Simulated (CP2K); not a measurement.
# NEXAFS of N-methylacetamide from linear-response TDDFT

Where do the core excitations of N-methylacetamide lie (O K edge), and which settings decide that?

Main program and level: CP2K 2026.2; linear-response TDDFT with core-valence separation, all-electron GAPW.

**1. Starting point**

Bond lengths: C1–N2 1.441 Å, N2–C3 1.376 Å, C3–C4 1.505 Å, C3–O5 1.226 Å, C1–H6 1.093 Å, C1–H7 1.093 Å, C1–H8 1.092 Å, N2–H9 1.011 Å, C4–H10 1.093 Å, C4–H11 1.094 Å, C4–H12 1.094 Å. Angles: C1–N2–C3 120.8°, C1–N2–H9 118.2°, C3–N2–H9 118.7°, N2–C1–H6 110.4°, N2–C1–H7 108.6°, N2–C1–H8 108.6°, H6–C1–H7 109.5°, H6–C1–H8 110.0°, H7–C1–H8 109.8°, N2–C3–C4 114.1°, N2–C3–O5 123.8°, C4–C3–O5 122.1°, C3–C4–H10 109.1°, C3–C4–H11 111.6°.

**2. Geometry**

The start structure is a rough guess, built from the bonding pattern.

The input, run.inp:

```
&GLOBAL
  PROJECT mol
  RUN_TYPE GEO_OPT
  PRINT_LEVEL LOW
  PREFERRED_DIAG_LIBRARY SCALAPACK
&END GLOBAL
&MOTION
  &GEO_OPT
    OPTIMIZER BFGS
    MAX_ITER 60
    MAX_FORCE 6.0E-4
    MAX_DR 6.0E-3
    RMS_DR 3.0E-3
  &END GEO_OPT
&END MOTION
&FORCE_EVAL
  &DFT
    BASIS_SET_FILE_NAME BASIS_MOLOPT_UZH
    POTENTIAL_FILE_NAME POTENTIAL_UZH
    CHARGE 0
    &MGRID
      CUTOFF 320
      REL_CUTOFF 40
    &END MGRID
    &SCF
      EPS_SCF 1.0E-6
      MAX_SCF 60
    &END SCF
    &XC
      &XC_FUNCTIONAL PBE
      &END XC_FUNCTIONAL
    &END XC
  &END DFT
  &SUBSYS
    &CELL
      ABC 13 13 13
      PERIODIC XYZ
    &END CELL
    &TOPOLOGY
      &CENTER_COORDINATES
      &END CENTER_COORDINATES
    &END TOPOLOGY
    &COORD
      C     1.876500    0.111300    0.201200
      N     0.543400   -0.369000   -0.061400
      C    -0.533100    0.488400   -0.036700
      C    -1.863400   -0.189700   -0.227500
      O    -0.438600    1.698600    0.137800
      H     2.041600    1.069400   -0.298800
      H     1.996000    0.238300    1.280400
      H     2.591200   -0.629000   -0.165500
      H     0.373900   -1.364200   -0.001200
      H    -2.380500   -0.240300    0.734200
      H    -1.746300   -1.202000   -0.624200
      H    -2.460700    0.388100   -0.938300
    &END COORD
    &KIND C
      BASIS_SET TZV2P-MOLOPT-PBE-GTH-q4
      POTENTIAL GTH-PBE-q4
    &END KIND
    &KIND N
      BASIS_SET TZV2P-MOLOPT-PBE-GTH-q5
      POTENTIAL GTH-PBE-q5
    &END KIND
    &KIND O
      BASIS_SET TZV2P-MOLOPT-PBE-GTH-q6
      POTENTIAL GTH-PBE-q6
    &END KIND
    &KIND H
      BASIS_SET TZV2P-MOLOPT-PBE-GTH-q1
      POTENTIAL GTH-PBE-q1
    &END KIND
  &END SUBSYS
&END FORCE_EVAL
```

Run with:

```bash
OMP_NUM_THREADS=2 cp2k.psmp -i run.inp -o run.out
```

Numbers of over 12 decimals in the logs are rounded to 6 here.

Output:

```text
 [... set-up and first SCF ...]
    16 DIIS/Diag.  0.15E-06    1.1     0.00000012       -47.2175990574 -1.40E-12
  *** SCF run converged in    16 steps ***
  Electronic density on regular grids:        -30.0000000091       -0.0000000091
  Core density on regular grids:               29.9999999982       -0.0000000018
  Total charge density on r-space grids:       -0.0000000109
  Total charge density g-space grids:          -0.0000000109
  Overlap energy of the core charge distribution:               2.2193e-06
[...]
Total charge density on r-space grids:        0.0000000554
  Total charge density g-space grids:           0.0000000554
  Overlap energy of the core charge distribution:               1.94269e-06
  Self energy of the core charge distribution:               -116.228451
  Core Hamiltonian energy:                                     35.265336
  Hartree energy:                                              47.534159
  Exchange-correlation energy:                                -13.791153
  Total energy:                                               -47.220107
 ENERGY| Total FORCE_EVAL ( QS ) energy [hartree]            -47.220107
```

Elapsed: 5.1 min, on 2 threads of Arm Neoverse V2, shared host; peak memory 1.2 GiB.

The optimisation converged. Bond lengths (Å): C1–N2 1.455, N2–C3 1.372, C3–C4 1.519, C3–O5 1.236, C–H 1.096 to 1.101, N–H 1.013.

**3. O K edge, PBEh(45%), aug-cc-pVDZ**

One atom of each bonding pattern is excited: O5 (bonded to C).

The input, run.inp:

```
&GLOBAL
  PROJECT mol
  RUN_TYPE ENERGY
  PRINT_LEVEL LOW
  PREFERRED_DIAG_LIBRARY SCALAPACK
&END GLOBAL
&FORCE_EVAL
  &DFT
    BASIS_SET_FILE_NAME EMSL_BASIS_SETS
    POTENTIAL_FILE_NAME POTENTIAL
    AUTO_BASIS RI_XAS MEDIUM
    CHARGE 0
    &MGRID
      CUTOFF 300
      REL_CUTOFF 50
      NGRIDS 5
    &END MGRID
    &QS
      METHOD GAPW
    &END QS
    &POISSON
      PERIODIC NONE
      PSOLVER WAVELET
    &END POISSON
    &SCF
      SCF_GUESS ATOMIC
      EPS_SCF 1.0E-07
      MAX_SCF 60
    &END SCF
    &XC
      &XC_FUNCTIONAL
        &HYB_GGA_XC_PBEH
          _BETA 0.45
        &END HYB_GGA_XC_PBEH
      &END XC_FUNCTIONAL
      &HF
        FRACTION 0.45
        &MEMORY
          MAX_MEMORY 3600
        &END MEMORY
      &END HF
    &END XC
    &XAS_TDP
      &DONOR_STATES
        DEFINE_EXCITED BY_INDEX
        ATOM_LIST 5
        STATE_TYPES 1s
        N_SEARCH 5
        LOCALIZE
      &END DONOR_STATES
      TAMM_DANCOFF T
      N_EXCITED 30
      GRID O 150 200
      &KERNEL
        RI_REGION 3
        &XC_FUNCTIONAL
          &HYB_GGA_XC_PBEH
            _BETA 0.45
          &END HYB_GGA_XC_PBEH
        &END XC_FUNCTIONAL
        &EXACT_EXCHANGE
          FRACTION 0.45
        &END EXACT_EXCHANGE
      &END KERNEL
    &END XAS_TDP
    &LOCALIZE
    &END LOCALIZE
  &END DFT
  &SUBSYS
    &CELL
      ABC 14 14 14
      PERIODIC NONE
    &END CELL
    &TOPOLOGY
      &CENTER_COORDINATES
      &END CENTER_COORDINATES
    &END TOPOLOGY
    &COORD
      C     1.899389    0.053078    0.190531
      N     0.536249   -0.388949   -0.062597
      C    -0.523877    0.479541   -0.000900
      C    -1.896428   -0.142018   -0.196906
      O    -0.365353    1.687635    0.208398
      H     2.054539    1.028217   -0.286119
      H     2.101861    0.166738    1.266480
      H     2.600903   -0.675501   -0.231548
      H     0.354085   -1.378075   -0.184849
      H    -2.429274   -0.132887    0.763720
      H    -1.862438   -1.174357   -0.569115
      H    -2.469654    0.476578   -0.897095
    &END COORD
    &KIND C
      BASIS_SET aug-cc-pVDZ
      POTENTIAL ALL
    &END KIND
    &KIND N
      BASIS_SET aug-cc-pVDZ
      POTENTIAL ALL
    &END KIND
    &KIND O
      BASIS_SET aug-cc-pVDZ
      POTENTIAL ALL
    &END KIND
    &KIND H
      BASIS_SET aug-cc-pVDZ
      POTENTIAL ALL
    &END KIND
  &END SUBSYS
&END FORCE_EVAL
```

Output:

```text
[banner, memory and clock lines left out]
 [... set-up lines ...]
 [... banner ...]
 TOTAL NUMBERS AND MAXIMUM NUMBERS
  Total number of            - Atomic kinds:                                   4
                             - Atoms:                                         12
                             - Shell sets:                                    75
                             - Shells:                                        80
                             - Primitive Cartesian functions:                134
                             - Cartesian basis functions:                    188
                             - Spherical basis functions:                    178
  Maximum angular momentum of the orbital basis functions:                     2
 SCF PARAMETERS         Density guess:                                    ATOMIC
                        max_scf:                                              60
                        max_scf_history:                                       0
                        max_diis:                                              4
                        eps_scf:                                        1.00E-07
                        eps_scf_history:                                0.00E+00
                        eps_diis:                                       1.00E-01
                        eps_eigval:                                     1.00E-05
                        level_shift [a.u.]:                             0.000000
                        Mixing method:                           DIRECT_P_MIXING
                        No outer SCF
 Extrapolation method: initial_guess
 Number of electrons:                                                         40
 Number of occupied orbitals:                                                 20
 Number of molecular orbitals:                                                20
 Number of orbital functions:                                                178
 Number of independent orbital functions:                                    178
 SCF WAVEFUNCTION OPTIMIZATION
  Step     Update method      Time    Convergence         Total energy    Change
     1 P_Mix/Diag. 0.40E+00   12.1     0.51874817      -249.4905010101 -2.49E+02
     2 P_Mix/Diag. 0.40E+00    3.2     0.31996345      -248.8229183712  6.68E-01
     3 P_Mix/Diag. 0.40E+00    3.2     0.19555815      -248.5384290768  2.84E-01
     4 P_Mix/Diag. 0.40E+00    3.2     0.11958664      -248.4128308775  1.26E-01
     5 P_Mix/Diag. 0.40E+00    3.1     0.07307043      -248.3542677887  5.86E-02
     6 DIIS/Diag.  0.45E-02    3.0     0.05043739      -248.3253595604  2.89E-02
     7 DIIS/Diag.  0.15E-02    3.1     0.00018116      -248.2912702538  3.41E-02
     8 DIIS/Diag.  0.15E-02    3.2     0.00247366      -248.2912711607 -9.07E-07
     9 DIIS/Diag.  0.17E-02    3.0     0.00064474      -248.2912747204 -3.56E-06
    10 DIIS/Diag.  0.30E-03    3.0     0.00015887      -248.2912758598 -1.14E-06
    11 DIIS/Diag.  0.89E-04    3.1     0.00004525      -248.2912759251 -6.54E-08
    12 DIIS/Diag.  0.27E-04    3.2     0.00001133      -248.2912759305 -5.33E-09
    13 DIIS/Diag.  0.92E-05    3.2     0.00000520      -248.2912759310 -5.32E-10
    14 DIIS/Diag.  0.60E-05    3.2     0.00000372      -248.2912759311 -8.61E-11
    15 DIIS/Diag.  0.42E-05    3.2     0.00000147      -248.2912759311 -1.20E-11
    16 DIIS/Diag.  0.55E-06    3.2     0.00000024      -248.2912759311 -6.91E-12
    17 DIIS/Diag.  0.33E-06    3.2     0.00000012      -248.2912759311 -1.42E-13
    18 DIIS/Diag.  0.43E-07    3.0     8.3427E-09      -248.2912759311  2.84E-14
  *** SCF run converged in    18 steps ***
  Electronic density on regular grids:        -30.6445527202        9.3554472798
  Core density on regular grids:               40.0000000000       -0.0000000000
  Hard and soft densities (Lebedev):         -197.8021508054     -188.4467031731
  Total Rho_soft + Rho1_hard - Rho1_soft      -40.0000003525
  Total charge density (r-space):              -0.0000003525
  Total Rho_soft + Rho0_soft (g-space):        -0.0000004211
  Overlap energy of the core charge distribution:               5.75067e-06
  Self energy of the core charge distribution:               -217.921255
  Core Hamiltonian energy:                                    -32.391615
  Hartree energy:                                              77.062935
  Exchange-correlation energy:                                 -8.381654
  Hartree-Fock Exchange energy:                               -14.782702
  GAPW| Exc from hard and soft atomic rho1:                   -10.950627
  GAPW| local Eh = 1 center integrals:                        -40.926364
  Total energy:                                              -248.291276
  !===========================================================================!
  !                              XAS TDP                                      !
  !    Starting TDDFPT driven X-rays absorption spectroscopy calculations     !
  !===========================================================================!
  # Create and initialize the XAS_TDP environment
 LOCALIZE| The spread relative to a set of orbitals is computed
 LOCALIZE| Orbitals to be localized: Those with index between          1 and        5
 LOCALIZE| Spread defined by the Berry phase operator
 LOCALIZE| Optimal unitary transformation generated by Jacobi algorithm
  XAS_TDP| Reference calculation: Restricted Closed-Shell Kohn-Sham
  XAS_TDP| Tamm-Dancoff Approximation (TDA): On
  XAS_TDP| Transition Dipole Representation: VELOCITY
  XAS_TDP| EPS_PGF_XAS: 1.0E-05 (= EPS_PGF_ORB)
  XAS_TDP| EPS_FILTER: 1.0E-10
  XAS_TDP| Radial Grid(s) Info: Kind,  na,  nr
                                   O, 150, 200
  XAS_TDP| RI Region's Radius:  3.00 Ang
  XAS_TDP| XC Kernel Functional(s) used for the kernel:
 [... set-up lines ...]
  XAS_TDP| Exact Exchange Kernel: Yes
  EXACT_EXCHANGE| Scale: 0.450
  EXACT_EXCHANGE| Potential : Coulomb
  EXACT_EXCHANGE| EPS_SCREENING: 1.0E-08
  XAS_TDP| Overlap matrix occupation:  1.00
  # Localizing core orbitals for better identification
    Spread Functional     sum_in -w_i ln(|z_in|^2)    sum_in w_i(1-|z_in|^2)
                          sum_in w_i(1-|z_in|^2)/n
    Initial Spread (Berry) :                 0.4197064582        0.4193592247
                                             0.0838718449
    Localization by iterative Jacobi rotation
    Localization  for spin   1 converged in      2 iterations
    Spread Functional     sum_in -w_i ln(|z_in|^2)    sum_in w_i(1-|z_in|^2)
                          sum_in w_i(1-|z_in|^2)/n
    Total Spread (Berry) :                   0.4196587304        0.4193115852
                                             0.0838623170
  # Diagonalize localized MOs wrt the KS matrix in the subspace of each excited
    atom for better donor state identification.
  # Assign the relevant subset of the    5  lowest energy MOs to excited atoms
                    Associated    Associated        Distance to   MO spread (Ang^2)
  Spin  MO index    atom index     atom kind    MO center (Ang)   -w_i ln(|z_ij|^2)
     1         1             5             O          1.268E-04           1.498E-02
  # Integrating the xc kernel on the atomic grids ...
      Excited atom, natoms in RI_REGION:
                 5                    8
  # Computing the RI 3-center Coulomb integrals ...
  # Computing the RI 3-center Exchange integrals for batch    1(/   1) of 1 atoms of kind: O
  # Start of calculations for donor state of type 1s for atom   5 of kind O
    The following localized MO(s) have been associated with the donor state(s)
    based on the overlap with the components of a minimal STO basis:
                                             Spin   MO index     overlap(sum)
                                                1          1          0.99572
    The next best overlap for spin 1 is 0.00000 for MO with index    1
    Mulliken population analysis retricted to the associated MO(s) yields:
                                                  Spin  MO index     charge
                                                     1         1      0.996
    Calculations done:
    First singlet XAS excitation energy (eV):                527.527004
  !===========================================================================!
  !     End of TDDFPT driven X-rays absorption spectroscopy calculations      !
  !===========================================================================!
 ENERGY| Total FORCE_EVAL ( QS ) energy [hartree]           -248.291276
```

Wall time 72 s (2 threads); peak memory 2 GiB.

178 basis functions. The leading line of an atom is its first one with 35 % of the strongest within 2.5 eV of its lowest line over the strength cut. The first lines with a strength over 0.0015, states within 0.01 eV together:

| atom | energy (eV) | states | strength, one atom |
| --- | --- | --- | --- |
| O5 (bonded to C) | 527.53 | 1 | 0.0364 |
|  | 533.30 | 1 | 0.0018 |
|  | 533.73 | 1 | 0.0032 |
|  | 534.31 | 1 | 0.0074 |
|  | 534.69 | 1 | 0.0037 |
|  | 534.97 | 1 | 0.0054 |
|  | 535.88 | 1 | 0.0028 |

On this uncorrected scale the thresholds (GW2X ionisation energy less its shift, from the run below) lie at O5 531.9 eV; lines above them are discretised continuum.

Broadened with Gaussians of full width 0.5 eV, alike atoms added (oscillator strength per eV; rows of zeros left out):

| E (eV) | sum |
| --- | --- |
| 527.00 | 0.003 |
| 527.25 | 0.029 |
| 527.50 | 0.067 |
| 527.75 | 0.039 |
| 528.00 | 0.006 |
| 530.25 | 0.001 |
| 530.50 | 0.001 |
| 530.75 | 0.002 |
| 531.00 | 0.005 |
| 531.25 | 0.004 |
| 531.50 | 0.002 |
| 531.75 | 0.002 |
| 532.00 | 0.002 |
| 532.25 | 0.003 |
| 532.50 | 0.003 |
| 532.75 | 0.004 |
| 533.00 | 0.005 |
| 533.25 | 0.008 |
| 533.50 | 0.009 |
| 533.75 | 0.009 |
| 534.00 | 0.009 |
| 534.25 | 0.015 |
| 534.50 | 0.015 |
| 534.75 | 0.015 |
| 535.00 | 0.015 |
| 535.25 | 0.008 |
| 535.50 | 0.004 |
| 535.75 | 0.007 |
| 536.00 | 0.015 |
| 536.25 | 0.020 |
| 536.50 | 0.016 |

**4. GW2X correction, O K edge**

Changed: GW2X switched on. The orbitals of the earlier run with this functional and basis are copied in, so most of the SCF is skipped.

Edit run.inp of step 3 so:

```diff
@@ -25,3 +25,3 @@
     &SCF
-      SCF_GUESS ATOMIC
+      SCF_GUESS RESTART
       EPS_SCF 1.0E-07
@@ -64,2 +64,4 @@
       &END KERNEL
+      &GW2X
+      &END GW2X
     &END XAS_TDP
```

Output:

```text
 [... SCF ...]
 Total energy:                                              -248.291276
 [...]
  # Start of calculations for donor state of type 1s for atom   5 of kind O
    The following localized MO(s) have been associated with the donor state(s)
    based on the overlap with the components of a minimal STO basis:
                                             Spin   MO index     overlap(sum)
                                                1          1          0.99572
    The next best overlap for spin 1 is 0.00000 for MO with index    1
    Mulliken population analysis retricted to the associated MO(s) yields:
                                                  Spin  MO index     charge
                                                     1         1      0.996
    - GW2X correction for donor MO with spin  1 and MO index    1:
                             iteration                convergence (eV)
                                     1                       16.408743
                                     2                        5.241394
                                     3                        0.172407
                                     4                        0.000148
      Final GW2X shift for this donor MO (eV):   4.695878
    Calculations done:
    First singlet XAS excitation energy (eV):                532.222882
    Ionization potentials for XPS (GW2X):                    536.594256
  !===========================================================================!
  !     End of TDDFPT driven X-rays absorption spectroscopy calculations      !
  !===========================================================================!
 ENERGY| Total FORCE_EVAL ( QS ) energy [hartree]           -247.026742
```

Wall time 20 s (2 threads); peak memory 2 GiB; 34 s of CPU time.

The closing ENERGY line (-247.027 Ha) differs from the SCF total energy (-248.291 Ha); it is printed after the GW2X step and isn't used here.

Against PBEh(45%) in aug-cc-pVDZ, the leading line moves by +4.69 eV, to 532.22 eV.

| atom | GW2X shift (eV) | core ionisation energy (eV) | leading line (eV) | term value (eV) |
| --- | --- | --- | --- | --- |
| O5 | 4.70 | 536.59 | 532.22 | 4.37 |

[end of part 1 of 2]

[Banner, clock and machine lines of the logs are left out without a mark of their own.]

[Logs are printed without paths, hosts, clocks, repeated set-up lines and the standing remarks that a program may print on its own settings, such as how far it seeks lower states.]

[Hosts, paths, dates, database ids (printed as entryN), source tags and the programs' standing remarks are cut or masked in the printed files.]
